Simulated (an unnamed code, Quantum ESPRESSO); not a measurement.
# STM maps of honeycomb InSb, 1 layer, part 2 of 4

Aim: filled- and empty-state images of honeycomb InSb, 1 layer in the Tersoff-Hamann picture.

Quantum ESPRESSO 7.5; plane-wave DFT, PBE, GBRV ultrasoft pseudopotentials; geometry and cross-check by the unnamed code with PAW datasets.

So far: Starting point; Relaxation with the unnamed code.

### 3. SCF with pw.x

The faces differ, yet the run goes without a dipole correction: the window maps sit close to the surface, but its vacuum levels are no clean work functions.

Level of this step: plane-wave DFT, PBE, GBRV ultrasoft pseudopotentials (Quantum ESPRESSO 7.5).

File scf.in:

```
&control
  prefix = 'scf'
  outdir = './out'
  pseudo_dir = './pseudo'
  calculation = 'scf'
  tprnfor = .true.
/
&system
  ibrav = 0
  nat = 2
  ntyp = 2
  ecutwfc = 40
  ecutrho = 200
  occupations = 'smearing'
  smearing = 'gaussian'
  degauss = 0.01
/
&electrons
  conv_thr = 1e-07
  mixing_beta = 0.4
  electron_maxstep = 120
  mixing_mode = 'local-TF'
/
ATOMIC_SPECIES
  Sb  121.7600  sb_pbe_v1.4.uspp.F.UPF
  In  114.8180  in_pbe_v1.4.uspp.F.UPF
CELL_PARAMETERS angstrom
  4.65000000000136 0.00000000000000 0.00000000000000
  -2.32500000000068 4.02701812759882 0.00000000000000
  0.00000000000000 0.00000000000000 16.75000000000000
ATOMIC_POSITIONS crystal
  Sb  0.666666666667 0.333333333333 0.476675062539
  In  0.333333333333 0.666666666667 0.523324937461
K_POINTS automatic
  6 6 1 0 0 0
```

The run is started by

```
$ OMP_NUM_THREADS=1 mpirun -n 2 pw.x -nk 2 -in scf.in > scf.out
```

The program printed:

```text
Program PWSCF v.7.5 starts
[citation notice left out]

     Parallel version (MPI & OpenMP), running on       2 processor cores
     Number of MPI processes:                 2
     Threads/MPI process:                     1

     MPI processes distributed on     1 nodes
[...]
Current dimensions of program PWSCF are:
     Max number of different atomic species (ntypx) = 10
     Max number of k-points (npk) =  40000
     Max angular momentum in pseudopotentials (lmaxx) =  4
     Message from routine setup:
     using ibrav=0 with symmetry is DISCOURAGED, use correct ibrav instead

     K-points division:     npool     =       2
     Subspace diagonalization in iterative solution of the eigenvalue problem:
     a serial algorithm will be used

     G-vector sticks info
     --------------------
     sticks:   dense  smooth     PW     G-vecs:    dense   smooth      PW
     Sum        1069     847    253               101147    72277   11349

     Using Slab Decomposition

     bravais-lattice index     =            0
     lattice parameter (alat)  =       8.7872  a.u.
     unit-cell volume          =    2116.6446 (a.u.)^3
     number of atoms/cell      =            2
     number of atomic types    =            2
     number of electrons       =        28.00
     number of Kohn-Sham states=           18
     kinetic-energy cutoff     =      40.0000  Ry
     charge density cutoff     =     200.0000  Ry
     scf convergence threshold =      1.0E-07
     mixing beta               =       0.4000
     number of iterations used =            8  local-TF  mixing
     Exchange-correlation=  SLA  PW   PBX  PBC
                           (   1   4   3   4   0   0   0)

     celldm(1)=   8.787226  celldm(2)=   0.000000  celldm(3)=   0.000000
     celldm(4)=   0.000000  celldm(5)=   0.000000  celldm(6)=   0.000000

     crystal axes: (cart. coord. in units of alat)
               a(1) = (   1.000000   0.000000   0.000000 )
               a(2) = (  -0.500000   0.866025   0.000000 )
               a(3) = (   0.000000   0.000000   3.602151 )

     reciprocal axes: (cart. coord. in units 2 pi/alat)
               b(1) = (  1.000000  0.577350 -0.000000 )
               b(2) = (  0.000000  1.154701  0.000000 )
               b(3) = (  0.000000 -0.000000  0.277612 )

     PseudoPot. # 1 for Sb read from file:
     ./pseudo/sb_pbe_v1.4.uspp.F.UPF
     Pseudo is Ultrasoft + core correction, Zval = 15.0
     Generated by new atomic code, or converted to UPF format
     Using radial grid of  891 points,  6 beta functions with:
                l(1) =   0
                l(2) =   0
                l(3) =   1
                l(4) =   1
                l(5) =   2
                l(6) =   2
     Q(r) pseudized with  8 coefficients,  rinner =    1.350   1.350   1.350
                                                       1.350   1.350

     PseudoPot. # 2 for In read from file:
     ./pseudo/in_pbe_v1.4.uspp.F.UPF
     Pseudo is Ultrasoft + core correction, Zval = 13.0
     Generated by new atomic code, or converted to UPF format
     Using radial grid of  889 points,  6 beta functions with:
                l(1) =   0
                l(2) =   0
                l(3) =   1
                l(4) =   1
                l(5) =   2
                l(6) =   2
     Q(r) pseudized with  6 coefficients,  rinner =    1.400   1.400   1.400
                                                       1.400   1.400

     atomic species   valence    mass     pseudopotential
     Sb               15.00   121.76000     Sb( 1.00)
     In               13.00   114.81800     In( 1.00)

      6 Sym. Ops. (no inversion) found

   Cartesian axes

     site n.     atom                  positions (alat units)
         1        Sb     tau(   1) = (   0.5000000   0.2886751   1.7170553  )
         2        In     tau(   2) = (  -0.0000000   0.5773503   1.8850952  )

     number of k points=     7  Gaussian smearing, width (Ry)=  0.0100
                       cart. coord. in units 2pi/alat
        k(    1) = (   0.0000000   0.0000000   0.0000000), wk =   0.0555556
        k(    2) = (   0.0000000   0.1924501   0.0000000), wk =   0.3333333
        k(    3) = (   0.0000000   0.3849002   0.0000000), wk =   0.3333333
        k(    4) = (   0.0000000  -0.5773503   0.0000000), wk =   0.1666667
        k(    5) = (   0.1666667   0.2886751   0.0000000), wk =   0.3333333
        k(    6) = (   0.1666667   0.4811252   0.0000000), wk =   0.6666667
        k(    7) = (   0.3333333   0.5773503   0.0000000), wk =   0.1111111

     Dense  grid:   101147 G-vectors     FFT dimensions: (  40,  40, 144)

     Smooth grid:    72277 G-vectors     FFT dimensions: (  36,  36, 128)

     Initial potential from superposition of free atoms

     starting charge      25.5000, renormalised to      28.0000

     negative rho (up, down):  7.110E-04 0.000E+00
     Starting wfcs are   18 randomized atomic wfcs

     Self-consistent Calculation

     iteration #  1     ecut=    40.00 Ry     beta= 0.40
     Davidson diagonalization with overlap
     ethr =  1.00E-02,  avg # of iterations =  9.0

     negative rho (up, down):  3.912E-02 0.000E+00

     total energy              =    -319.02978230 Ry
     estimated scf accuracy    <       5.38763165 Ry

     iteration #  2     ecut=    40.00 Ry     beta= 0.40
[...]
negative rho (up, down):  8.884E-02 0.000E+00

[...]
total energy              =    -318.10225115 Ry
     estimated scf accuracy    <       2.39165853 Ry

     iteration #  3     ecut=    40.00 Ry     beta= 0.40
[...]
negative rho (up, down):  9.230E-02 0.000E+00

[...]
total energy              =    -318.39644308 Ry
     estimated scf accuracy    <       0.16170694 Ry

     iteration #  4     ecut=    40.00 Ry     beta= 0.40
[...]
negative rho (up, down):  8.933E-02 0.000E+00

[...]
total energy              =    -318.39375011 Ry
     estimated scf accuracy    <       0.05047954 Ry

     iteration #  5     ecut=    40.00 Ry     beta= 0.40
[...]
negative rho (up, down):  8.213E-02 0.000E+00

[...]
total energy              =    -318.39582239 Ry
     estimated scf accuracy    <       0.01208045 Ry

     iteration #  6     ecut=    40.00 Ry     beta= 0.40
[...]
negative rho (up, down):  6.693E-02 0.000E+00

[...]
total energy              =    -318.39374652 Ry
     estimated scf accuracy    <       0.00768324 Ry

     iteration #  7     ecut=    40.00 Ry     beta= 0.40
[...]
negative rho (up, down):  5.399E-02 0.000E+00

[...]
total energy              =    -318.39254195 Ry
     estimated scf accuracy    <       0.00395283 Ry

     iteration #  8     ecut=    40.00 Ry     beta= 0.40
[...]
negative rho (up, down):  4.233E-02 0.000E+00

[...]
total energy              =    -318.39159915 Ry
     estimated scf accuracy    <       0.00244259 Ry

     iteration #  9     ecut=    40.00 Ry     beta= 0.40
[...]
negative rho (up, down):  3.062E-02 0.000E+00

[...]
total energy              =    -318.39081070 Ry
     estimated scf accuracy    <       0.00154799 Ry

     iteration # 10     ecut=    40.00 Ry     beta= 0.40
[...]
negative rho (up, down):  1.047E-02 0.000E+00

[...]
total energy              =    -318.38978103 Ry
     estimated scf accuracy    <       0.00080853 Ry

     iteration # 11     ecut=    40.00 Ry     beta= 0.40
[...]
negative rho (up, down):  2.838E-03 0.000E+00

[...]
total energy              =    -318.38957428 Ry
     estimated scf accuracy    <       0.00010698 Ry

     iteration # 12     ecut=    40.00 Ry     beta= 0.40
[...]
negative rho (up, down):  1.759E-03 0.000E+00

[...]
total energy              =    -318.38957544 Ry
     estimated scf accuracy    <       0.00001190 Ry

     iteration # 13     ecut=    40.00 Ry     beta= 0.40
[...]
negative rho (up, down):  1.324E-03 0.000E+00

[...]
total energy              =    -318.38957166 Ry
     estimated scf accuracy    <       0.00000528 Ry

     iteration # 14     ecut=    40.00 Ry     beta= 0.40
[...]
negative rho (up, down):  4.866E-04 0.000E+00

[...]
total energy              =    -318.38958189 Ry
     estimated scf accuracy    <       0.00000106 Ry

     iteration # 15     ecut=    40.00 Ry     beta= 0.40
[...]
negative rho (up, down):  2.165E-04 0.000E+00

[...]
total energy              =    -318.38958460 Ry
     estimated scf accuracy    <       0.00000014 Ry

     iteration # 16     ecut=    40.00 Ry     beta= 0.40
[...]
negative rho (up, down):  2.534E-04 0.000E+00

[...]
End of self-consistent calculation

          k = 0.0000 0.0000 0.0000 (  9045 PWs)   bands (ev):

   -30.2111 -30.2111 -30.1774 -30.1771 -30.1771 -16.4269 -16.3647 -16.3647
   -16.2920 -16.2920 -11.5102  -4.5408  -2.2072  -2.2072  -1.4669   0.6217
     2.3265   2.4398

          k = 0.0000 0.1925 0.0000 (  9021 PWs)   bands (ev):

   -30.2113 -30.2108 -30.1773 -30.1771 -30.1771 -16.4222 -16.3704 -16.3638
   -16.2944 -16.2860 -11.3091  -4.9814  -3.2905  -2.5795  -0.3092   0.7209
     1.8441   2.5341

          k = 0.0000 0.3849 0.0000 (  9017 PWs)   bands (ev):

   -30.2116 -30.2102 -30.1774 -30.1770 -30.1767 -16.4152 -16.3797 -16.3629
   -16.2996 -16.2733 -10.7911  -6.4054  -3.1359  -3.1188  -0.5269   0.4142
     2.4681   3.3749

          k = 0.0000-0.5774 0.0000 (  9044 PWs)   bands (ev):

   -30.2118 -30.2099 -30.1775 -30.1769 -30.1765 -16.4138 -16.3823 -16.3627
   -16.3022 -16.2668 -10.4177  -7.1790  -3.3615  -2.7513  -0.9377   0.1354
     3.0380   3.8159

          k = 0.1667 0.2887 0.0000 (  9017 PWs)   bands (ev):

   -30.2114 -30.2105 -30.1774 -30.1770 -30.1768 -16.4158 -16.3777 -16.3636
   -16.2977 -16.2774 -10.9432  -5.9681  -3.3649  -3.1829  -0.0469   1.1950
     1.7888   2.7896

          k = 0.1667 0.4811 0.0000 (  9049 PWs)   bands (ev):

   -30.2115 -30.2102 -30.1775 -30.1770 -30.1765 -16.4105 -16.3834 -16.3643
   -16.3010 -16.2687 -10.4346  -7.0184  -4.0199  -2.6439  -0.6758   1.2460
     2.8111   3.0775

[...]
the Fermi energy is    -1.8288 ev

!    total energy              =    -318.38958465 Ry
     estimated scf accuracy    <       0.00000006 Ry
     smearing contrib. (-TS)   =      -0.00000027 Ry
     internal energy E=F+TS    =    -318.38958438 Ry

     The total energy is F=E-TS. E is the sum of the following terms:
     one-electron contribution =    -727.99522165 Ry
     hartree contribution      =     371.46002633 Ry
     xc contribution           =     -81.73587430 Ry
     ewald contribution        =     119.88148524 Ry

     convergence has been achieved in  16 iterations

     negative rho (up, down):  2.534E-04 0.000E+00

     Forces acting on atoms (cartesian axes, Ry/au):

     atom    1 type  1   force =    -0.00000000    0.00000000   -0.00006266
     atom    2 type  2   force =     0.00000000    0.00000000    0.00006266

     Total force =     0.000089     Total SCF correction =     0.000473
     SCF correction compared to forces is large: reduce conv_thr to get better values

[...]
=------------------------------------------------------------------------------=
   JOB DONE.
=------------------------------------------------------------------------------=
```

Numbers from this step:

* free energy: -4331.9110 eV
* Fermi energy: -1.829 eV

### 4. Potential by pp.x

The electrostatic potential (plot_num = 11) is written and averaged over planes.

File pot.in:

```
&inputpp
  prefix = 'scf'
  outdir = './out'
  filplot = 'pot.dat'
  plot_num = 11
/
```

The run is started by

```
$ OMP_NUM_THREADS=1 mpirun -n 2 pp.x -in pot.in > pot.out
```

The program printed:

```text
[banner, memory and clock lines left out]
Program POST-PROC v.7.5 starts

          URL

     ./out/scf.save/

     IMPORTANT: XC functional enforced from input :
     Exchange-correlation= PBE
                           (   1   4   3   4   0   0   0)
     Any further DFT definition will be discarded
     Please, verify this is what you really want

     negative rho (up, down):  2.534E-04 0.000E+00

     Calling punch_plot, plot_num =  11
     Writing data to file  pot.dat
     Message from routine chdens:
     namelist plot not found or invalid, exiting
```

This step gave:

* slope of the potential above: 0.05311 eV/Å
* upper vacuum line continued to the top atoms, over the Fermi level: 3.950 eV
* slope of the potential below: 0.05292 eV/Å
* lower vacuum line continued to the bottom atoms, over the Fermi level: 4.796 eV

Electrostatic potential energy of an electron; zero at the Fermi level, which the smearing puts inside the gap. The potential energy, planar mean by z:

| z (Å) | potential energy, planar mean (eV) |
| --- | --- |
| 0.0 | 4.37 |
| 0.5 | 4.40 |
| 1.0 | 4.43 |
| 1.5 | 4.45 |
| 2.0 | 4.48 |
| 2.5 | 4.51 |
| 3.0 | 4.53 |
| 3.5 | 4.56 |
| 4.0 | 4.58 |
| 4.5 | 4.61 |
| 5.0 | 4.62 |
| 5.5 | 4.60 |
| 6.0 | 4.46 |
| 6.5 | 3.90 |
| 7.0 | 1.82 |
| 7.5 | -4.23 |
| 8.0 | -10.5 |
| 8.5 | -11.8 |
| 9.0 | -6.96 |
| 9.5 | -0.765 |
| 10.0 | 2.85 |
| 10.5 | 3.70 |
| 11.0 | 3.97 |
| 11.5 | 4.07 |
| 12.0 | 4.11 |
| 12.5 | 4.15 |
| 13.0 | 4.17 |
| 13.5 | 4.20 |
| 14.0 | 4.23 |
| 14.5 | 4.25 |
| 15.0 | 4.28 |
| 15.5 | 4.31 |
| 16.0 | 4.33 |
| 16.5 | 4.36 |

The vacuum slopes by 53 meV/Å, alike on both sides: the field of the images of an uncorrected polar slab, so these levels are no clean work functions.

### 5. Denser mesh at fixed density

An energy window needs more k-points and empty bands than the ground state, and tightly converged tails in the vacuum.

nscf.in is the input of step 3 with these lines changed:

```diff
@@ -1,7 +1,6 @@
 &control
-  prefix = 'scf'
+  prefix = 'nscf'
   outdir = './out'
   pseudo_dir = './pseudo'
-  calculation = 'scf'
-  tprnfor = .true.
+  calculation = 'nscf'
 /
@@ -16,5 +15,6 @@
   degauss = 0.01
+  nbnd = 21
 /
 &electrons
-  conv_thr = 1e-07
+  conv_thr = 1e-09
   mixing_beta = 0.4
@@ -22,2 +22,3 @@
   mixing_mode = 'local-TF'
+  diago_full_acc = .true.
 /
@@ -34,2 +35,2 @@
 K_POINTS automatic
-  6 6 1 0 0 0
+  18 18 1 0 0 0
```

The run is started by

```
$ cp -r out/scf.save out/nscf.save
$ cp out/scf.xml out/nscf.xml
$ OMP_NUM_THREADS=1 mpirun -n 2 pw.x -nk 1 -in nscf.in > nscf.out
```

The program printed:

```text
[banner, memory and clock lines left out]
Program PWSCF v.7.5 starts
[citation notice left out]

[...]
Message from routine setup:
[...]
bravais-lattice index     =            0
     lattice parameter (alat)  =       8.7872  a.u.
     unit-cell volume          =    2116.6446 (a.u.)^3
     number of atoms/cell      =            2
     number of atomic types    =            2
     number of electrons       =        28.00
     number of Kohn-Sham states=           21
     kinetic-energy cutoff     =      40.0000  Ry
     charge density cutoff     =     200.0000  Ry
     Exchange-correlation=  SLA  PW   PBX  PBC
                           (   1   4   3   4   0   0   0)

[...]
PseudoPot. # 1 for Sb read from file:
     ./pseudo/sb_pbe_v1.4.uspp.F.UPF
     Pseudo is Ultrasoft + core correction, Zval = 15.0
     Generated by new atomic code, or converted to UPF format
     Using radial grid of  891 points,  6 beta functions with:
                l(1) =   0
                l(2) =   0
                l(3) =   1
                l(4) =   1
                l(5) =   2
                l(6) =   2
     Q(r) pseudized with  8 coefficients,  rinner =    1.350   1.350   1.350
                                                       1.350   1.350

     PseudoPot. # 2 for In read from file:
     ./pseudo/in_pbe_v1.4.uspp.F.UPF
     Pseudo is Ultrasoft + core correction, Zval = 13.0
     Generated by new atomic code, or converted to UPF format
     Using radial grid of  889 points,  6 beta functions with:
                l(1) =   0
                l(2) =   0
                l(3) =   1
                l(4) =   1
                l(5) =   2
                l(6) =   2
     Q(r) pseudized with  6 coefficients,  rinner =    1.400   1.400   1.400
                                                       1.400   1.400

     atomic species   valence    mass     pseudopotential
     Sb               15.00   121.76000     Sb( 1.00)
     In               13.00   114.81800     In( 1.00)

      6 Sym. Ops. (no inversion) found

[...]
number of k points=    37  Gaussian smearing, width (Ry)=  0.0100
[...]
Dense  grid:   101147 G-vectors     FFT dimensions: (  40,  40, 144)

     Smooth grid:    72277 G-vectors     FFT dimensions: (  36,  36, 128)

     The potential is recalculated from file :
     ./out/nscf.save/charge-density

     negative rho (up, down):  2.534E-04 0.000E+00
     Starting wfcs are   18 randomized atomic wfcs +    3 random wfcs

     Band Structure Calculation
     Davidson diagonalization with overlap

     ethr =  3.57E-12,  avg # of iterations = 41.8

     End of band structure calculation

          k = 0.0000 0.0000 0.0000 (  9045 PWs)   bands (ev):

   -30.2113 -30.2113 -30.1774 -30.1772 -30.1772 -16.4263 -16.3641 -16.3641
   -16.2914 -16.2914 -11.5106  -4.5408  -2.2076  -2.2076  -1.4671   0.6216
     1.9145   1.9145   2.3293   2.4393   3.4515

          k = 0.0000 0.0642 0.0000 (  9055 PWs)   bands (ev):

   -30.2113 -30.2112 -30.1774 -30.1772 -30.1772 -16.4256 -16.3649 -16.3640
   -16.2918 -16.2908 -11.4877  -4.5707  -2.5555  -2.2579  -1.1074   0.6420
     1.8493   2.0070   2.3553   2.4685   3.4486

[...]
the Fermi energy is    -1.8260 ev
     (compare with:    -1.8288 eV, computed in scf)

[...]
```

Numbers from this step:

- Fermi energy: -1.826 eV

(Continued in part 3 of 4.)

[Logs are printed without paths, hosts, clocks, repeated set-up lines and the standing remarks that a program may print on its own settings, such as how far it seeks lower states.]

[Hosts, paths, dates, database ids (printed as entryN), source tags and the programs' standing remarks are cut or masked in the printed files.]

[Maps of the electrostatic potential energy from the unnamed code leave out the sawtooth potential of an applied field or a dipole correction, so their vacuum need not be flat; planar profiles and work functions include it.]
